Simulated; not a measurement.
## Photoemission of amorphous SiO

How wide do site differences make the core lines of amorphous SiO?

Main program and level: unnamed code; DFT, PBE, plane-wave PAW, default files, scalar-relativistic.

Most raw output is cut from this account.

## (1) The starting structure

The cell holds 36 atoms: 18 Si and 18 O. Its edges and angles: a = 8.494 Å, b = 8.494 Å, c = 8.494 Å, α = 90.0°, β = 90.0°, γ = 90.0°. How the cell was made: glass; density 2.15 g/cm³; hottest run set to 3400 K; random start, relaxed, three short dynamics runs, relaxed.

## (2) Dynamics at 3400 K

A short run with the thermostat set to 3400 K, starting from rest and too brief to equilibrate, lets the random network rearrange; the cutoff and mesh are cut down, since only a plausible structure is wanted.

input.yaml

```yaml
crystal:
  lattice:
    - [8.4942445963, 0.0, 0.0]
    - [0.0, 8.4942445963, 0.0]
    - [0.0, 0.0, 8.4942445963]
  atoms:
    - { symbol: Si, position: [1.00026376, 0.63269193, 0.88190208] }
    - { symbol: Si, position: [-0.00545899, 0.70409534, 0.31329354] }
    - { symbol: Si, position: [0.8385572, 0.14268485, 0.85982961] }
    - { symbol: Si, position: [0.52167499, 0.86388318, 0.42701302] }
    - { symbol: Si, position: [0.49261932, 0.61971102, 1.05220563] }
    - { symbol: Si, position: [0.3255675, 0.62673248, 0.73532295] }
    - { symbol: Si, position: [0.60729567, 0.53481566, 0.57223252] }
    - { symbol: Si, position: [0.93765042, 0.3733455, 0.30180753] }
[... 24 atom lines left out ...]
    - { symbol: O, position: [0.33097987, 0.78157391, 0.61893426] }
    - { symbol: O, position: [0.10288048, 0.79224985, 0.94160121] }
    - { symbol: O, position: [0.06655695, 0.51809622, 0.34780032] }
    - { symbol: O, position: [0.43463959, 0.42925665, 0.05115734] }
kpoints:
  mp_grid: { grid: [1, 1, 1] }
scf:
  occupations: { method: fermi_dirac, width: 0.1 }
  n_extra_bands: 24
hamiltonian:
  xc: pbe
  pseudopotentials: { kind: paw }
output:
  forces: true
basis:
  ecutwfc: 320
md:
  timestep: 1.5
  n_steps: 150
  ensemble: nvt_langevin
  temperature: 3400
  seed: 1
```

Command:

```console
> dft run input.yaml --threads 8 --pin off --max-ram 40960MiB --backend cuda --events-out ev --progress --plain --runs-dir out
```

The job ended after 28 s (1 × NVIDIA GB200 with 8 threads of Arm Neoverse V2, shared host; peak memory 1 GiB; 53 s of CPU time).

The trajectory, sampled:

```tsv
time (fs)	T (K)	potential (meV/atom)
0.0	0	0.0
15.0	752	29.9
30.0	1026	82.7
45.0	1564	114.4
60.0	1833	139.5
75.0	2072	175.5
90.0	1568	246.8
105.0	2198	203.7
120.0	1813	251.4
135.0	2423	272.0
150.0	2125	315.1
165.0	2546	335.0
180.0	3232	296.4
195.0	3160	324.7
210.0	2413	446.3
225.0	2770	407.6
```

Mean square displacement at the end: Si 0.76 Å², O 1.2 Å².

Positions (Å) and forces (eV/Å) at 225.0 fs:

```xyz
36
Lattice="8.494 0.000 0.000 0.000 8.494 0.000 0.000 0.000 8.494" Properties=species:S:1:pos:R:3:forces:R:3 pbc="T T T"
Si    8.089    5.983    7.429    0.052   -7.316    3.090
Si    0.132    5.302    2.405   -0.825   -0.037    0.900
Si    7.909    0.754    6.667   -0.499    0.294    1.156
Si    4.477    6.825    3.624    2.020    1.756    1.635
Si    4.166    5.003    8.621    4.721   -1.670    4.967
Si    2.128    4.468    6.091   -0.766   -0.214    1.820
Si    5.552    4.808    5.508    0.620   -0.242   -1.104
Si    6.856    2.519    1.616    1.037    2.571    2.291
Si    0.994    0.608    9.752    0.217    0.190   -3.361
Si   -0.378    7.120    4.643   -1.570    1.605   -0.788
Si    3.236    2.100    9.506    2.998    0.313   -1.607
Si    6.471    4.920    0.884    1.778    0.917   -1.414
Si    3.148    1.483    6.285    0.755    1.513    0.567
Si    6.080    0.523    1.535   -2.948   -5.183   -1.946
Si    1.680    6.566    9.467    0.105    0.902    3.390
Si    6.861    2.497    4.877   -1.207    1.876   -0.862
Si    5.633    9.157    5.681   -0.923   -0.728   -0.073
Si    1.895    7.025    4.410    1.245   -0.305   -0.322
O     0.407    0.756    7.993    0.842   -0.122    1.140
O     2.689    3.031    5.650   -0.069   -1.654   -0.350
O     6.385    0.005   -0.033   -0.623    0.375    3.213
O     5.396    7.891    2.879    3.429    2.495   -6.190
O     3.630    2.112    7.808   -1.717   -1.227    1.280
O     3.595    4.787    7.250   -3.827   -1.114   -6.880
O     4.908    7.832    4.985   -0.620   -1.351    1.738
O     7.529    6.948    6.388   -0.264    1.289   -4.183
O     8.373    1.384    2.111   -1.276    0.751    0.130
O     2.972   -1.058    3.037   -0.864   -2.094    2.498
O     8.236    2.256    6.007   -1.277   -0.107   -1.976
O     0.572    4.568    6.741    1.041    1.260   -0.227
O     3.232    6.152    0.655   -1.338    1.816    2.198
O     5.195    5.273    3.841   -1.560    1.680    0.470
O     2.041    5.336    4.700    1.460    1.084    0.120
O     0.889    6.522    8.135    1.057    1.729   -1.612
O    -2.129    2.970    3.188    2.026   -1.354    1.228
O     4.540    3.610    1.174   -3.231    0.304   -0.938
```

The pair distribution g(r) has structure finer than the step of the table below, so its rows give means over 0.25 Å, whole bins alone (the curve runs from 0.0372 to 5.91 Å). Peaks (Å: height): Si–Si 2.713: 1.44, 2.936: 1.59, 3.307: 1.57, 3.456: 1.53, 4.199: 1.49, 5.314: 1.45, 5.834: 1.37; Si–O 1.672: 6.25, 3.382: 1.53; O–O 2.787: 3.06, 3.828: 1.31, 4.720: 1.34, 5.166: 1.52, 5.686: 1.30.

From the last frames. Pair distribution g(r) against r; means over each step:

```tsv
r (Å)	Si–Si	Si–O	O–O
1.25	0	0	0
1.50	0	2.64	0
1.75	0	4.06	0
2.00	0.0957	0.604	0.0409
2.25	0.582	0.172	0.608
2.50	1.06	0.377	1.59
2.75	0.972	0.249	2.48
3.00	1.19	0.938	1.12
3.25	1.36	1.07	0.698
3.50	0.971	1.08	0.498
3.75	0.607	1.33	0.830
4.00	1.14	1.16	0.770
4.25	1.09	1.03	0.700
4.50	0.862	1.06	0.675
4.75	1.00	0.780	1.16
5.00	0.918	0.841	1.07
5.25	1.32	0.939	1.21
5.50	1.03	1.13	0.998
5.75	1.15	1.05	1.09
```

Beyond half the shortest lattice vector, 4.2 Å, g(r) counts periodic images.

Numbers from this step:

| Item | Value |
| --- | --- |
| free energy | -21649.4331 eV |
| energy at zero smearing | -21649.3144 eV |
| smearing term TS | 0.2372 eV |
| Fermi energy | 4.620 eV |
| gap by band count | 0.3274 eV |
| symmetry operations | 1 |

## (3) Dynamics at 1870 K

A short run with the thermostat set to 1870 K, starting from rest and too brief to equilibrate, lets it settle further; the cutoff and mesh are cut down, since only a plausible structure is wanted.

input.yaml

```yaml
crystal:
  lattice:
    - [8.4942445963, 0.0, 0.0]
    - [0.0, 8.4942445963, 0.0]
    - [0.0, 0.0, 8.4942445963]
  atoms:
    - { symbol: Si, position: [0.95229418, 0.7043735373, 0.8745685242] }
    - { symbol: Si, position: [0.0154820485, 0.6241744932, 0.2831486965] }
    - { symbol: Si, position: [0.9311110991, 0.0887856049, 0.7849058499] }
    - { symbol: Si, position: [0.527061853, 0.8035034361, 0.4265844897] }
    - { symbol: Si, position: [0.4904615035, 0.5889819587, 1.0148848242] }
    - { symbol: Si, position: [0.2505701294, 0.5259931244, 0.717075124] }
    - { symbol: Si, position: [0.6536167811, 0.5660195748, 0.6483836882] }
    - { symbol: Si, position: [0.80714197, 0.2965957719, 0.1902968598] }
[... 24 atom lines left out ...]
    - { symbol: O, position: [0.2403191609, 0.628175843, 0.5532945791] }
    - { symbol: O, position: [0.1046100745, 0.7678068569, 0.9576569286] }
    - { symbol: O, position: [-0.2505854762, 0.3496512426, 0.3753184558] }
    - { symbol: O, position: [0.5345186445, 0.4249956987, 0.1382287367] }
kpoints:
  mp_grid: { grid: [1, 1, 1] }
scf:
  occupations: { method: fermi_dirac, width: 0.1 }
  n_extra_bands: 24
hamiltonian:
  xc: pbe
  pseudopotentials: { kind: paw }
output:
  forces: true
basis:
  ecutwfc: 320
md:
  timestep: 1.5
  n_steps: 120
  ensemble: nvt_langevin
  temperature: 1870
  seed: 1
```

Elapsed: 23 s, on 1 × NVIDIA GB200 with 8 threads; peak memory 1 GiB; 41 s of CPU time.

The trajectory, sampled:

```tsv
time (fs)	T (K)	potential (meV/atom)
0.0	0	0.0
12.0	1663	-168.6
24.0	2244	-218.9
36.0	2029	-218.2
48.0	1870	-195.7
60.0	2032	-195.2
72.0	2290	-198.8
84.0	1713	-165.2
96.0	1902	-214.4
108.0	1708	-235.8
120.0	1569	-219.4
132.0	1914	-256.6
144.0	1479	-236.7
156.0	1833	-278.4
168.0	2005	-304.1
180.0	1774	-238.2
```

Mean square displacement at the end: Si 0.47 Å², O 0.77 Å².

Positions (Å) and forces (eV/Å) at 180.0 fs:

```xyz
36
Lattice="8.494 0.000 0.000 0.000 8.494 0.000 0.000 0.000 8.494" Properties=species:S:1:pos:R:3:forces:R:3 pbc="T T T"
Si    8.111    5.320    7.832    1.055    1.021   -4.036
Si   -0.122    5.839    2.738   -0.045   -0.601   -1.349
Si    8.142    0.679    6.018   -2.262   -2.412    2.048
Si    5.031    7.186    3.912   -3.537   -0.481    3.005
Si    3.874    4.823    9.223   -0.873    1.753   -2.274
Si    2.048    4.106    6.560    1.793   -1.698   -0.567
Si    5.648    4.815    5.519    1.206    0.576    1.082
Si    6.483    2.315    1.269    3.381   -1.408    0.027
Si    1.136    0.937    9.084   -1.367    1.096   -1.719
Si   -0.328    6.987    4.705   -0.377    0.500    2.174
Si    2.988    2.135   10.312   -0.861   -3.800   -0.725
Si    6.633    4.680    0.907   -1.572    0.900    1.887
Si    2.962    1.023    6.350   -1.181    2.857   -0.050
Si    5.244    0.438    1.248   -2.784   -1.734    0.972
Si    1.314    6.931    9.485    0.929    0.400    1.937
Si    6.724    2.704    4.303    2.235   -0.733    0.998
Si    5.619    9.166    7.036    0.613   -0.108   -3.098
Si    1.901    6.337    4.152    1.967   -0.864    1.292
O     0.843    0.818    7.093    1.362   -0.233    1.110
O     2.368    2.675    5.636    0.961   -1.375    2.714
O     5.408   -0.419   -0.226   -0.155   -0.180    1.707
O     5.311    7.816    2.556    2.139    2.401   -5.250
O     2.478    2.079    8.603   -1.871   -2.257    0.167
O     3.341    4.554    7.618   -1.149   -0.057    0.378
O     5.367    7.803    5.316    0.396    2.501    2.116
O     7.364    5.779    6.080    0.914   -0.308    0.674
O     7.925    1.257    0.847    0.980    1.185    0.116
O     3.305   -1.342    3.714   -1.004   -1.150    1.068
O     8.069    1.775    4.882   -0.856    2.580   -1.274
O     0.499    3.974    7.375    1.954    1.121   -0.930
O     2.672    5.975    1.337    1.518   -1.036   -0.928
O     5.713    5.738    4.163   -0.556   -1.898   -1.522
O     2.381    5.045    5.209   -1.180    1.828   -0.042
O     0.770    6.645    7.979   -2.308   -2.373   -0.975
O    -1.886    1.825    2.964   -1.023    1.331   -1.840
O     3.856    3.425    1.537    1.560    2.657    1.107
```

From the last frames. Table of pair distribution g(r) by r; read off at these points:

```tsv
r (Å)	Si–Si	Si–O	O–O
0.04	0	0	0
0.19	0	0	0
0.33	0	0	0
0.48	0	0	0
0.71	0	0	0
0.85	0	0	0
1.00	0	0	0
1.15	0	0	0
1.30	0	0	0
1.45	0	0	0
1.60	0	6.94	0
1.75	0	5.81	0
1.97	0	0.914	0
2.12	0	0.395	0.338
2.27	0.887	0.148	0
2.42	1.04	0.0434	1.13
2.56	2.23	0.231	1.85
2.71	1.51	0	3.58
2.86	0.680	0.556	2.91
3.08	1.12	0.426	0.639
3.16	1.62	1.07	0.660
3.23	1.26	0.581	0.387
3.31	1.57	0.995	0.278
3.38	0.708	1.13	0.487
3.53	0.812	1.42	0.569
3.68	0.561	1.87	0.711
3.83	0.311	1.54	0.795
3.98	0.833	1.15	0.384
4.20	1.15	0.919	0.804
4.35	0.964	1.08	0.643
4.50	1.40	0.889	1.33
4.65	0.845	0.833	1.38
4.79	0.991	1.02	1.43
4.94	1.02	0.777	0.788
5.09	1.07	1.04	1.50
5.24	1.09	1.07	0.904
5.46	1.56	0.933	0.763
5.61	1.43	0.925	1.17
5.76	0.824	1.06	0.916
5.91	0.580	1.30	0.943
```

Beyond half the shortest lattice vector, 4.2 Å, g(r) counts periodic images.

This step gave:

- free energy: -21658.0078 eV
- energy at zero smearing: -21657.9470 eV
- smearing term TS: 0.1216 eV
- Fermi energy: 4.707 eV
- gap by band count: 0.4737 eV

## (4) Dynamics at 300 K

A short run with the thermostat set to 300 K, starting from rest and too brief to equilibrate, lets it settle further; the cutoff and mesh are cut down, since only a plausible structure is wanted.

input.yaml

```yaml
crystal:
  lattice:
    - [8.4942445963, 0.0, 0.0]
    - [0.0, 8.4942445963, 0.0]
    - [0.0, 0.0, 8.4942445963]
  atoms:
    - { symbol: Si, position: [0.9548722502, 0.6263602008, 0.9219946038] }
    - { symbol: Si, position: [-0.0143936584, 0.6874227966, 0.3222779084] }
    - { symbol: Si, position: [0.9584990818, 0.079906462, 0.7085151436] }
    - { symbol: Si, position: [0.5922652374, 0.8459495177, 0.4605274661] }
    - { symbol: Si, position: [0.4561227163, 0.5678500318, 1.085779926] }
    - { symbol: Si, position: [0.2410729156, 0.4834083731, 0.7722876176] }
    - { symbol: Si, position: [0.6648652685, 0.5668272775, 0.6496988214] }
    - { symbol: Si, position: [0.7631682694, 0.2724864946, 0.149338518] }
[... 24 atom lines left out ...]
    - { symbol: O, position: [0.2802661149, 0.5939590962, 0.6132316293] }
    - { symbol: O, position: [0.0906745047, 0.7822814831, 0.9393603368] }
    - { symbol: O, position: [-0.2220901064, 0.2148464061, 0.3489392845] }
    - { symbol: O, position: [0.4538978999, 0.4031886258, 0.1809317692] }
kpoints:
  mp_grid: { grid: [1, 1, 1] }
scf:
  occupations: { method: fermi_dirac, width: 0.1 }
  n_extra_bands: 24
hamiltonian:
  xc: pbe
  pseudopotentials: { kind: paw }
output:
  forces: true
basis:
  ecutwfc: 320
md:
  timestep: 1.5
  n_steps: 80
  ensemble: nvt_langevin
  temperature: 300
  seed: 1
```

Elapsed: 16 s, on 1 × NVIDIA GB200 with 8 threads; peak memory 1 GiB.

Rows from the run:

```tsv
time (fs)	T (K)	potential (meV/atom)
0.0	0	0.0
9.0	768	-96.4
15.0	1033	-136.9
24.0	970	-145.5
33.0	869	-149.6
39.0	915	-159.9
48.0	946	-180.7
57.0	730	-168.9
63.0	704	-167.5
72.0	619	-161.9
81.0	545	-166.9
87.0	374	-152.7
96.0	563	-182.4
105.0	687	-207.9
111.0	632	-206.6
120.0	482	-188.1
```

Mean square displacement at the end: Si 0.10 Å², O 0.20 Å².

Positions (Å) and forces (eV/Å) at 120.0 fs:

```xyz
36
Lattice="8.494 0.000 0.000 0.000 8.494 0.000 0.000 0.000 8.494" Properties=species:S:1:pos:R:3:forces:R:3 pbc="T T T"
Si    8.078    5.180    7.639    0.542    0.001   -1.540
Si    0.022    5.697    2.714   -0.442    0.224    0.735
Si    7.674    0.503    6.189    1.957    0.334   -1.047
Si    4.781    7.214    3.943   -0.692   -0.789    3.529
Si    3.651    4.831    9.261    0.594   -0.942   -1.706
Si    2.258    3.948    6.602   -1.446    0.804    0.874
Si    5.852    4.932    5.638    0.658   -0.269    0.221
Si    6.806    2.308    1.204    0.991   -0.418    0.519
Si    0.991    0.542    8.817   -2.283    3.726   -0.391
Si   -0.241    7.021    4.783   -1.046    0.390    0.290
Si    3.091    1.880   10.343   -1.207   -1.591    0.535
Si    6.407    4.712    0.689   -0.465   -0.499    0.917
Si    3.006    0.998    6.830    0.212   -0.587    0.092
Si    5.019    0.440    1.380    1.326    1.437   -0.651
Si    1.196    6.889    9.606   -0.145   -1.601   -0.020
Si    7.037    2.981    4.467    0.330   -1.151   -2.103
Si    5.418    9.071    6.800   -1.142    0.347   -1.257
Si    1.801    6.184    4.412    0.766   -1.821    0.247
O     0.553    0.634    7.173   -0.246   -0.693    0.712
O     2.542    2.422    6.203    0.127    0.329   -0.520
O     5.221   -0.108   -0.164   -0.204   -1.573    0.413
O     5.242    7.725    2.509    0.227    0.678   -1.225
O     2.441    1.386    8.697    0.726   -0.009   -0.349
O     3.385    4.580    7.601   -0.156   -0.574    1.210
O     5.223    8.060    5.305    0.138    0.492   -0.205
O     7.472    5.784    5.820    0.254   -0.559    1.615
O     8.438    1.812    0.985    0.270   -1.673   -0.251
O     3.168   -1.536    4.078   -0.020    1.278   -0.938
O     8.004    1.749    5.023   -0.950    0.120    0.715
O     0.681    3.978    7.305    0.661    0.343   -0.782
O     2.682    6.108    1.017    0.398    0.942    0.883
O     5.313    5.696    4.278    0.532   -0.259   -0.626
O     2.359    4.844    5.269   -0.651    0.684   -0.700
O     0.533    6.424    8.131   -0.592    0.230   -0.534
O    -1.794    2.527    2.860    0.022    0.530    2.091
O     3.181    3.491    1.699    0.959    2.121   -0.752
```

The pair distribution g(r) has structure finer than the step of the table below, so its rows give means over 0.25 Å, whole bins alone (the curve runs from 0.0372 to 5.91 Å). Peaks (Å: height): Si–Si 2.490: 2.69, 3.084: 2.77, 4.051: 1.42, 4.199: 1.46, 4.422: 1.71, 4.868: 1.67, 5.314: 1.60; Si–O 1.672: 11.8, 3.679: 1.76; O–O 2.639: 4.29, 3.159: 1.01, 3.456: 1.06, 4.422: 1.19, 4.868: 1.54.

From the last frames. The pair distribution g(r) by r; means over each step:

```tsv
r (Å)	Si–Si	Si–O	O–O
1.25	0	0	0
1.50	0	2.24	0
1.75	0	5.34	0
2.00	0	0.436	0
2.25	0.892	0	0
2.50	1.75	0.0971	1.74
2.75	0.303	0.197	3.20
3.00	1.36	0.317	0.801
3.25	1.02	1.13	0.548
3.50	0.570	1.35	0.781
3.75	0.604	1.60	0.680
4.00	1.08	1.25	0.880
4.25	1.27	1.05	0.964
4.50	1.37	0.724	0.825
4.75	0.913	0.903	1.04
5.00	1.31	0.872	1.11
5.25	1.14	1.04	0.980
5.50	0.971	1.28	0.936
5.75	0.709	1.17	0.813
```

Beyond half the shortest lattice vector, 4.2 Å, g(r) counts periodic images.

This step gave:

```yaml
free_energy: -21664.7797 eV
energy_at_zero_smearing: -21664.7302 eV
smearing_term_ts: 0.09892 eV
fermi_energy: 4.754 eV
gap_by_band_count: 0.5700 eV
```

## (5) Relaxation

The free atoms are relaxed at fixed cell.

The quenched cell is relaxed to a local minimum.

input.yaml

```yaml
crystal:
  lattice:
    - [8.4942445963, 0.0, 0.0]
    - [0.0, 8.4942445963, 0.0]
    - [0.0, 0.0, 8.4942445963]
  atoms:
    - { symbol: Si, position: [0.9509967092, 0.6097669325, 0.8993214166] }
    - { symbol: Si, position: [0.0026052361, 0.6706674627, 0.3195148391] }
    - { symbol: Si, position: [0.9033844583, 0.0591953876, 0.7286214939] }
    - { symbol: Si, position: [0.562870901, 0.8492477863, 0.4642299643] }
    - { symbol: Si, position: [0.4298792871, 0.5687937883, 1.0902591828] }
    - { symbol: Si, position: [0.2658203234, 0.4647306972, 0.7772520806] }
    - { symbol: Si, position: [0.6889593265, 0.5805907171, 0.6637979352] }
    - { symbol: Si, position: [0.8012806312, 0.2716552916, 0.1417622589] }
[... 24 atom lines left out ...]
    - { symbol: O, position: [0.277738164, 0.5702946562, 0.6202811091] }
    - { symbol: O, position: [0.0627323971, 0.756333732, 0.9572037986] }
    - { symbol: O, position: [-0.2111862012, 0.2975228437, 0.3366952115] }
    - { symbol: O, position: [0.3744902805, 0.4109264266, 0.1999814635] }
kpoints:
  mp_grid: { grid: [2, 2, 2] }
scf:
  occupations: { method: fermi_dirac, width: 0.03 }
  n_extra_bands: 26
hamiltonian:
  xc: pbe
  pseudopotentials: { kind: paw }
output:
  forces: true
relax:
  f_tol: 0.05
  max_steps: 60
```

Elapsed: 6.3 s, on 1 × NVIDIA GB200 with 8 threads; peak memory 1.2 GiB; 17 s of CPU time.

Relaxation path:

```tsv
step	energy less that of the first step (eV)	largest force component (eV/Å)
1	0.0000	3.6818
3	-2.6008	1.1674
5	-3.0765	0.5392
7	-2.9839	0.5159
9	-3.2121	0.1533
11	-3.2170	0.0500
```

Relaxation step 7 was tried and not accepted.

The atoms that moved most (Å):

```tsv
atom	dx	dy	dz	length
O19	-0.408	-0.027	0.258	0.484
Si16	0.330	0.263	-0.177	0.458
O27	-0.041	-0.188	0.344	0.395
O36	0.326	-0.028	-0.143	0.357
O29	-0.069	0.256	0.204	0.335
O28	-0.066	0.074	-0.260	0.278
O21	0.102	-0.257	-0.009	0.277
O30	-0.045	0.024	-0.262	0.267
```

Numbers from this step:

```yaml
free_energy: -21671.6613 eV
energy_at_zero_smearing: -21671.6507 eV
smearing_term_ts: 0.02126 eV
fermi_energy: 4.700 eV
```

The relaxation ends 89 meV an atom lower, with a largest force component of 0.050 eV/Å.

(Part 1 of 2 ends here.)

[Logs are printed without paths, hosts, clocks, repeated set-up lines and the standing remarks that a program may print on its own settings, such as how far it seeks lower states.]

[Hosts, paths, dates, database ids (printed as entryN), source tags and the programs' standing remarks are cut or masked in the printed files.]

[Maps of the electrostatic potential energy from the program leave out the sawtooth potential of an applied field or a dipole correction, so their vacuum need not be flat; work functions include it.]
